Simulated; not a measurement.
**Generalised stacking fault on (110) of a LiCl-LiBr solid solution (56 atoms): cheaper and dearer calculations compared**

One fixed geometry of generalised stacking fault on (110) of a LiCl-LiBr solid solution (56 atoms) is solved on a ladder of settings. A setting counts as converged where the r.m.s. difference of forces stays under 1 % of the r.m.s. force.

Program: an electronic-structure code. Level of theory: Kohn-Sham DFT, PBE, PAW (set soft_2), plane waves. Results are calculated unless marked as measured.

This is a report of a sequence of runs, with most program output left out.

## 1. Starting point

The cell holds 56 atoms: 28 Li, 10 Br and 18 Cl. Cell: a = 7.448 Å, b = 5.266 Å, c = 26.384 Å, α = 90.0°, β = 84.6°, γ = 90.0°. It derives from LiCl and LiBr. Rock-salt LiCl lattice (a = 5.2663 Å, the value set for the mixture), cell with z along [110], 2 x 1 x 7 periods; the third cell vector is tilted by 0.667 of 1/2[1-10] and lengthened by 0.2 Å, so the cell holds one fault; displaced by a Gaussian of 0.01 Å; 10 of 28 Cl sites given to Br at random (lattice constant by Vegard's rule between LiCl and LiBr).

What the set-up can't give: The cell is under 6 Å thick along one periodic direction, so every atom has periodic images of itself close by, which move with it. The host structure and its lattice constant were typed by rule, without a check against the phase diagram.

## 2. Plane-wave single point

The first run fixes the reference, at a cutoff of 420 eV.

Contents of input.yaml:

```yaml
crystal:
  lattice:
    - [7.44767, 0.0, 0.0]
    - [0.0, 5.2663, 0.0]
    - [2.48253, 0.0, 26.26686]
  atoms:
    - { symbol: Li, position: [0.67113, 0.00218, 0.992] }
    - { symbol: Br, position: [0.72624, 0.0014, 0.07085] }
    - { symbol: Li, position: [0.95321, 0.99891, 0.14148] }
    - { symbol: Cl, position: [0.67809, 0.00223, 0.21221] }
    - { symbol: Li, position: [0.90655, 0.00101, 0.28303] }
    - { symbol: Cl, position: [0.63116, 0.00063, 0.35393] }
    - { symbol: Li, position: [0.8569, 0.00064, 0.42515] }
    - { symbol: Cl, position: [0.58456, 0.00185, 0.49638] }
[... 44 atom lines left out ...]
    - { symbol: Li, position: [0.49004, 0.50001, 0.77954] }
    - { symbol: Br, position: [0.21439, 0.50152, 0.85002] }
    - { symbol: Li, position: [0.44195, 0.49745, 0.92088] }
    - { symbol: Br, position: [0.16838, 0.50399, 0.99235] }
kpoints:
  mp_grid: { grid: [2, 3, 1] }
hamiltonian:
  xc: pbe
scf:
  occupations: { method: gaussian, width: 0.025 }
output:
  forces: true
  stress: true
  populations: true
  dos:
    method: { smearing: { sigma: 0.08 } }
    de: 0.1
    projected: { site_lists: { Br: [Br], Cl: [Cl], Li: [Li] } }
  eigenvalues: true
  write_density: true
  write_potential: true
  volumetric_format: npy
```

Launch:

```sh
> dft run input.yaml --threads 4 --pin off --max-ram 8192MiB --backend cpu --events-out ev --progress --plain --runs-dir out
```

The job ended after 50 s (4 threads of Arm Neoverse V2, shared host; peak memory 2.9 GiB; 2.6 min of CPU time).

The run gave:

```yaml
free_energy: -53088.5962 eV
free_energy_per_atom: -948.0106 eV/atom
scf_cycles: 8
pressure: 1.071 GPa
r_m_s_force_component: 0.3361 eV/Å
longest_force: 1.768 eV/Å
fermi_energy: 4.796 eV
spacing_of_highest_filled_and_lowest_empty_level: 5.398 eV
spilling_of_the_projection: 0.006219
```

The r.m.s. force component of 0.34 eV/Å and the pressure of 1.1 GPa set the scale for the differences below.

## 3. Cutoff 200 eV

A lower cutoff means fewer plane waves; the question is what that does to the forces. It goes from 420 to 200 eV.

input.yaml, the sections that differ from step 2:

```yaml
output:
  forces: true
  stress: true
  populations: true
  dos:
    method: { smearing: { sigma: 0.1 } }
    de: 0.1
    projected: { site_lists: { Br: [Br], Cl: [Cl], Li: [Li] } }
  eigenvalues: true
basis:
  ecutwfc: "200 eV"
# crystal, kpoints, hamiltonian, scf: as in step 2
```

Run time: 20 s. Hardware: 4 threads; peak memory 1.2 GiB.

The program notes that the cutoff lies under the one recommended for these potentials.

Forces differ from the reference by 10 meV/Å r.m.s., 3.1 % of their size, over a tolerance of 1 %; the energy by +396 meV/atom, the pressure by +0.39 GPa and the gap by +0.092 eV. The setting is coarser than the default on purpose.

## 4. Functional LDA

LDA has no gradient correction and tends to overbind.

This step: Kohn-Sham DFT, LDA, PAW (set soft_2), plane waves.

input.yaml, the sections that differ from step 3:

```yaml
hamiltonian:
  xc: lda
output:
  forces: true
  stress: true
  populations: true
  dos:
    method: { smearing: { sigma: 0.08 } }
    de: 0.1
    projected: { site_lists: { Br: [Br], Cl: [Cl], Li: [Li] } }
  eigenvalues: true
# crystal, kpoints, scf: as in step 3
# basis: removed
```

Run time: 46 s. Hardware: 4 threads; peak memory 2.9 GiB; 2.5 min of CPU time.

Forces differ from the reference by 21 meV/Å r.m.s., 6.3 % of their size; the pressure by -3.3 GPa and the gap by -0.33 eV.

## 5. Support functions low

The cell is solved in localised support functions. The level low gives here a grid of 36×24×120 points and a radius of 3.97 Å.

This step: Kohn-Sham DFT, PBE, PAW (set soft_2), localised support functions (low).

input.yaml, the sections that differ from step 4:

```yaml
hamiltonian:
  xc: pbe
scf:
  occupations: { method: gaussian, width: 0.025 }
  eigensolver: { kind: { support_functions: { accuracy: low } } }
  mixing: { beta: 0.2 }
  max_iter: 150
output:
  forces: true
  stress: true
# crystal, kpoints: as in step 4
```

Run time: 82 s. Hardware: 4 threads; peak memory 1.5 GiB; 5.1 min of CPU time.

The program notes that the band table was not solved further than the SCF left it and it switched symmetry off.

Keys that differ from the reference: support_functions.accuracy = "low", scf.max_iter = 150 and scf.mixing.beta = 0.2.

Forces differ from the reference by 0.12 meV/Å r.m.s., 0.036 % of their size, well within a tolerance of 1 %; the energy by -0.25 meV/atom. It took 82 s and 15 cycles; the reference's time can't be set against it, since the two runs asked for unlike analyses.

## 6. Support functions medium

The level medium is asked for. Here it resolves to the same grid and radius as in the run with support functions low, so the basis is not new.

This step: Kohn-Sham DFT, PBE, PAW (set soft_2), localised support functions (medium).

input.yaml, the sections that differ from step 5:

```yaml
scf:
  occupations: { method: gaussian, width: 0.025 }
  eigensolver: { kind: { support_functions: { accuracy: medium } } }
  mixing: { beta: 0.2 }
  max_iter: 150
# crystal, kpoints, hamiltonian, output: as in step 5
```

The job ended after 90 s (4 threads; peak memory 1.5 GiB).

Keys that differ from the reference: support_functions.accuracy = "medium", scf.max_iter = 150 and scf.mixing.beta = 0.2.

Forces differ from the reference by 0.10 meV/Å r.m.s., 0.031 % of their size, well within a tolerance of 1 %; the energy by -0.25 meV/atom. It took 90 s and 17 cycles; the reference's time can't be set against it, since the two runs asked for unlike analyses.

## 7. Cutoff 300 eV

The basis is cut, and this run measures the price in accuracy. It goes from 420 to 300 eV.

This step: Kohn-Sham DFT, PBE, PAW (set soft_2), plane waves.

input.yaml, the sections that differ from step 6:

```yaml
scf:
  occupations: { method: gaussian, width: 0.025 }
output:
  forces: true
  stress: true
  populations: true
  dos:
    method: { smearing: { sigma: 0.15 } }
    de: 0.1
    projected: { site_lists: { Br: [Br], Cl: [Cl], Li: [Li] } }
  eigenvalues: true
basis:
  ecutwfc: "300 eV"
# crystal, kpoints, hamiltonian: as in step 6
```

It took 32 s on 4 threads; peak memory 2 GiB.

Forces differ from the reference by 0.48 meV/Å r.m.s., 0.14 % of their size, well within a tolerance of 1 %; the energy by +8.5 meV/atom and the gap by +0.0062 eV. The setting is coarser than the default on purpose.

## 8. Norm-conserving potentials (1034 eV)

Another set of potentials is tried, to see how much of the result hangs on them. Both sets freeze the same number of core electrons. Besides, the cutoff goes from 420 to 1034 eV.

This step: Kohn-Sham DFT, PBE, norm-conserving pseudopotentials, plane waves.

input.yaml, the sections that differ from step 7:

```yaml
hamiltonian:
  xc: pbe
  pseudopotentials: { kind: nc }
output:
  forces: true
  stress: true
  populations: true
  dos:
    method: { smearing: { sigma: 0.08 } }
    de: 0.1
    projected: { site_lists: { Br: [Br], Cl: [Cl], Li: [Li] } }
  eigenvalues: true
# crystal, kpoints, scf: as in step 7
# basis: removed
```

Wall time 2.2 min (4 threads); peak memory 4.9 GiB.

The program notes that it cut back its work space to fit the memory limit.

Forces differ from the reference by 0.49 meV/Å r.m.s., 0.15 % of their size. It took 2.2 min and 9 cycles; the reference's time can't be set against it, since the two runs asked for unlike analyses.

## 9. Another try, on a changed input

The input is spoilt on purpose; the run shows how that looks.

This step: Kohn-Sham DFT, HSE06, PAW (set soft_2), localised support functions (low).

Contents of input.yaml:

```yaml
crystal:
  lattice:
    - [7.44767, 0.0, 0.0]
    - [0.0, 5.2663, 0.0]
    - [2.48253, 0.0, 26.26686]
  atoms:
    [... the 56 atom lines of step 2 ...]
kpoints:
  mp_grid: { grid: [2, 1, 1] }
hamiltonian:
  xc: hse06
scf:
  occupations: { method: gaussian, width: 0.025 }
  eigensolver: { kind: { support_functions: { accuracy: low } } }
  mixing: { beta: 0.2 }
  max_iter: 75
output:
  forces: true
```

It took 0.03 s on 4 threads; peak memory 0.031 GiB.

The run ended with an error.

The program's message: “Error: scf.eigensolver.kind.support_functions with hamiltonian.xc: <hybrid> without kpoints.mp_grid.grid: [1, 1, 1] (or any other sampling of one point, a kspacing among them) — on support functions e …”

The fault in the input: a hybrid on a k-mesh with support functions (hamiltonian.xc = "hse06", kpoints.mp_grid.grid = [2, 1, 1], support_functions.accuracy = "low" and scf.mixing.beta = 0.2). The fix is to run the hybrid at Γ alone.

## 10. Other settings

Changed here: basis.ecutrho_ratio = 6, magnetization.spin_polarized = true and scf.initial_density.chi_scale = 0.3.

This step: Kohn-Sham DFT, PBE, PAW (set soft_2), plane waves.

Contents of input.yaml:

```yaml
crystal:
  lattice:
    - [7.44767, 0.0, 0.0]
    - [0.0, 5.2663, 0.0]
    - [2.48253, 0.0, 26.26686]
  atoms:
    [... the 56 atom lines of step 2 ...]
kpoints:
  mp_grid: { grid: [2, 3, 1] }
hamiltonian:
  xc: pbe
scf:
  occupations: { method: gaussian, width: 0.025 }
  initial_density: { chi_scale: 0.3 }
output:
  forces: true
  stress: true
  populations: true
  dos:
    method: { smearing: { sigma: 0.1 } }
    de: 0.1
    projected: { site_lists: { Br: [Br], Cl: [Cl], Li: [Li] } }
  eigenvalues: true
basis:
  ecutrho_ratio: 6
magnetization:
  spin_polarized: true
```

It took 78 s on 4 threads; peak memory 3.6 GiB; 4.2 min of CPU time.

The program notes that spin was on with no starting moments.

Forces differ from the reference by 0.01 meV/Å r.m.s., 0.0031 % of their size. It took 78 s and 18 cycles; the reference's time can't be set against it, since the two runs asked for unlike analyses. The run ended on the unpolarised solution; from a start without moments that doesn't show that none is preferred.

## 11. What each setting buys

Each row is set against the plane-wave reference (Kohn-Sham DFT, PBE, PAW (set soft_2), plane waves; r.m.s. force component 0.336 eV/Å). Energies are set beside the reference only for runs with its functional, potentials and electron count. The program adds a Pulay correction for the finite basis to its stress, so pressure follows the cutoff otherwise than in a code without one. Times are for 4 threads of Arm Neoverse V2, shared host. The reference's time includes the DOS and grids, which some other runs skip.

```csv
run,"Δ force, r.m.s. (meV/Å)",share of r.m.s. force (%),Δ energy (meV/atom),Δ pressure (GPa),Δ gap (eV),cycles,time,host memory (GiB)
reference,-,-,-,-,-,8,50 s,2.9
cutoff 200 eV,10.3,3.08,396,0.392,0.0921,8,20 s,1.2
functional LDA,21.2,6.32,-,-3.34,-0.330,8,46 s,2.9
support functions low,0.12,0.0356,-0.250,0.0016,9.0e-4,15,82 s,1.5
support functions medium,0.103,0.0306,-0.250,0.0013,7.0e-4,17,90 s,1.5
cutoff 300 eV,0.479,0.143,8.47,-0.0044,0.0062,8,32 s,2.0
norm-conserving potentials (1034 eV),0.491,0.146,-,-0.0058,-8.0e-4,9,2.2 min,4.9
"basis.ecutrho_ratio = 6, magnetization.spin_polarized = true and scf.initial_density.chi_scale = 0.3 §",0.01,0.0031,2.0e-4,0,0,18,78 s,3.6
```

§ No starting moments were typed, so this run doesn't test for magnetism.

## 12. What the reference run shows

The comparisons rest on this run, so its electronic structure is set out here.

Neighbours are counted within 3.06 Å (Li-Cl), 3.02 Å (Li-Br).

Length of the force by element and coordination:

```csv
element,coordination,atoms,mean length of the force (eV/Å),spread,least,most
Br,all,10,0.558,0.734,0.0237,1.76
Br,5,3,1.68,0.094,1.54,1.76
Br,6,7,0.079,0.035,0.0237,0.141
Cl,all,18,0.119,0.206,0.0274,0.960
Cl,5,1,0.960,0,0.960,0.960
Cl,6,17,0.0696,0.032,0.0274,0.161
Li,all,28,0.344,0.469,0.0104,1.77
Li,5,4,1.39,0.446,0.639,1.77
Li,6,24,0.169,0.093,0.0104,0.277
```

Löwdin charges by element and coordination (they lack the spilled electrons, 0.031 e an atom on average):

```csv
element,coordination,atoms,mean charge (e),spread,least,most
Br,all,10,-0.548,0.0078,-0.562,-0.540
Br,5,3,-0.560,0.002,-0.562,-0.558
Br,6,7,-0.543,0.0017,-0.546,-0.540
Cl,all,18,-0.629,0.0035,-0.642,-0.626
Cl,5,1,-0.642,0,-0.642,-0.642
Cl,6,17,-0.628,0.0016,-0.632,-0.626
Li,all,28,0.662,0.0141,0.628,0.686
Li,5,4,0.659,0.0118,0.643,0.676
Li,6,24,0.663,0.0144,0.628,0.686
```

States in the cell by windows of 1 eV, zero at the Fermi level; the larger projections on atomic orbitals stand beside the total:

```csv
from (eV),to (eV),total,Cl p,Br p,Li s,Cl s,Br s
-18,-17,0.0,0.0,0.0,0.0,0.0,0.0
-17,-16,15.6,0.0,0.0,3.1,8.2,4.3
-16,-15,40.4,0.0,0.0,1.5,25.2,13.6
-15,-7,0.0,0.0,0.0,0.0,0.0,0.0
-7,-6,0.2,0.1,0.1,0.0,0.0,0.0
-6,-5,46.1,26.7,15.1,3.6,0.2,0.2
-5,-4,54.0,37.2,14.2,1.4,0.2,0.2
-4,-3,64.2,38.6,24.7,0.2,0.0,0.0
-3,-2,3.5,0.7,2.8,0.0,0.0,0.0
-2,2,0.0,0.0,0.0,0.0,0.0,0.0
2,3,0.4,0.0,0.0,0.2,0.1,0.1
3,4,13.1,0.4,0.3,4.7,0.7,0.5
4,5,35.1,0.8,0.5,12.7,0.7,0.5
```

The curve was stored every 0.100 eV, coarse against its broadening of 0.08 eV, so these counts are rough.

The stored curve holds about 224 of the 280 electrons; the rest, give or take the few that broadening carries across the Fermi level, lie in deeper levels below its range.

The levels nearest the highest filled one (over half full), pooled over k-points and spins:

```csv
level less the highest filled one (eV),occupation
-0.220,2
-0.188,2
-0.164,2
-0.146,2
-0.111,2
0,2
5.40,0
5.81,0
5.87,0
6.03,0
6.18,0
6.22,0
```

Valence density in the ca plane at fractional y = 0.000, with atoms of Li and Br and Cl within 0.2 Å of it. It is the smooth field of the valence electrons, not physical close to the nuclei.

Ten steps, logarithmic in the rise over the least value, from '0' (0.0 e/Å³) to '9' (7.3 e/Å³), each cell a mean:
```
11111234543100135666421013665663101356366410
03773012221111013444310012466653101356566410
05995000000277401222111211344432000246665310
03784000000399610000027850122211121124443210
21221122211267400000038970000001686111221113
31001244432112112222116750000001798200000168
42001356654200124554211111222211576100000179
42002466565200135666420002355431011122221137
42002465565310246646531013566642100235543100
31001356664200146646531014664663101356665310
10100234543100135666421013665663101366366410
03773012221111013454310012466653101356566410
05995000000277401222111211344432000246665310
13784000000399610000027850122211121124443200
21221122211268500000038971000001685111221113
31001245442112112222116750000001898200000158
42102466654200124554211111222211586100000169
42102465565200135666420012455431111112221137
42102465565210246646531013566642000234543100
31001356664200146646531014664653101356665310
```
Columns run along c (16.0 Å, from fractional 0.39 to 1.00 of the cell), rows up along a (7.4 Å). Atoms in or near the plane, at fractional coordinates: Li at (0.99, 0.67), Li at (0.43, 0.86), Cl at (0.50, 0.58), Li at (0.57, 0.81), Cl at (0.64, 0.54), Li at (0.71, 0.77), Cl at (0.78, 0.49), Li at (0.85, 0.72), Cl at (0.92, 0.44), Li at (0.99, 0.17), Li at (0.42, 0.36), Cl at (0.50, 0.09), Li at (0.57, 0.31), Cl at (0.64, 0.04) and more.

(Continued in part 2 of 2.)

[Logs are printed without paths, hosts, clocks, repeated set-up lines and the standing remarks that a program may print on its own settings, such as how far it seeks lower states.]

[Hosts, paths, dates, database ids (printed as entryN), source tags and the programs' standing remarks are cut or masked in the printed files.]
